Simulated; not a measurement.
## Bi2Se3 quintuple layer bilayer, AB: gap against applied field, fitted and tested on a withheld row

System: Bi2Se3 quintuple layer bilayer, AB, 6 Se and 4 Bi in the cell. Cell as run: a = 4.069, b = 4.069, c = 34.245 Å, angles 90.0, 90.0, 120.0°, 10 atoms. From the study “Bi2Se3 quintuple layer bilayer (AB) in a perpendicular field”.

Method: plane-wave DFT, PBEsol-D3(BJ), built-in PAW; response to a field along the normal, atoms held. The program's warnings: xc potential rough in thin density. Semilocal functionals give gaps that are too small, and excitons are not included. Spin-orbit coupling is left out, which matters for the bands of elements this heavy.

The smaller of the gaps on the path and on the k-mesh, counted as 0 under 0.03 eV.

The table, with one value held back:

```
applied field (V/Å)  gap (eV)
               -0.3    0.4302
               -0.1    0.4299
                  0         ?
                0.1    0.4299
                0.5    0.4310
```

**Question.** What gap should the row at applied field = 0 V/Å hold? Fit a suitable law to the other rows.

**Law.** A field shifts band edges to first order where they sit on different layers and to second order through mixing, so the gap is fitted as a parabola in the field. In symbols, E_g = c0 + c1 F + c2 F², with gap in eV.

**Fit.** Least squares on 4 rows gives c0 = 0.429855, c1 = 1.2727e-4 and c2 = 0.0043182.

| applied field (V/Å) | computed | fit | computed − fit |
| --- | --- | --- | --- |
| -0.3 | 0.4302 | 0.43021 | -0.00001 |
| -0.1 | 0.4299 | 0.42989 | 0.00001 |
| 0.1 | 0.4299 | 0.42991 | -0.00001 |
| 0.5 | 0.4310 | 0.43100 | 0.00000 |

The linear term is 1.3e-4 eV per V/Å and the quadratic one 0.00432 eV per (V/Å)².

**Prediction.** At applied field = 0 V/Å the law predicts 0.42985 eV. The computed value is 0.4298 eV, within one unit of its last digit of the prediction. The row lies between fitted rows, so this is an interpolation.

Wall times in the study that this comes from, which may hold more runs than are used here (PBEsol-D3(BJ), Bi2Se3, 10 atoms, k-mesh 12×12×1, cutoff 420 eV), all on 4 threads of Intel Xeon Platinum 8375C at 2.90GHz (Ice Lake), shared host:

| run | runs | wall time |
| --- | --- | --- |
| SCF, bands and DOS | 2 | 71 s each |
| SCF and bands | 3 | 47 to 53 s each |

[Logs are printed without paths, hosts, clocks, repeated set-up lines and the standing remarks that a program may print on its own settings, such as how far it seeks lower states.]

[Hosts, paths, dates, database ids (printed as entryN), source tags and the programs' standing remarks are cut or masked in the printed files.]

[Maps of the electrostatic potential energy from the program leave out the sawtooth potential of an applied field or a dipole correction, so their vacuum need not be flat; planar profiles and work functions include it.]
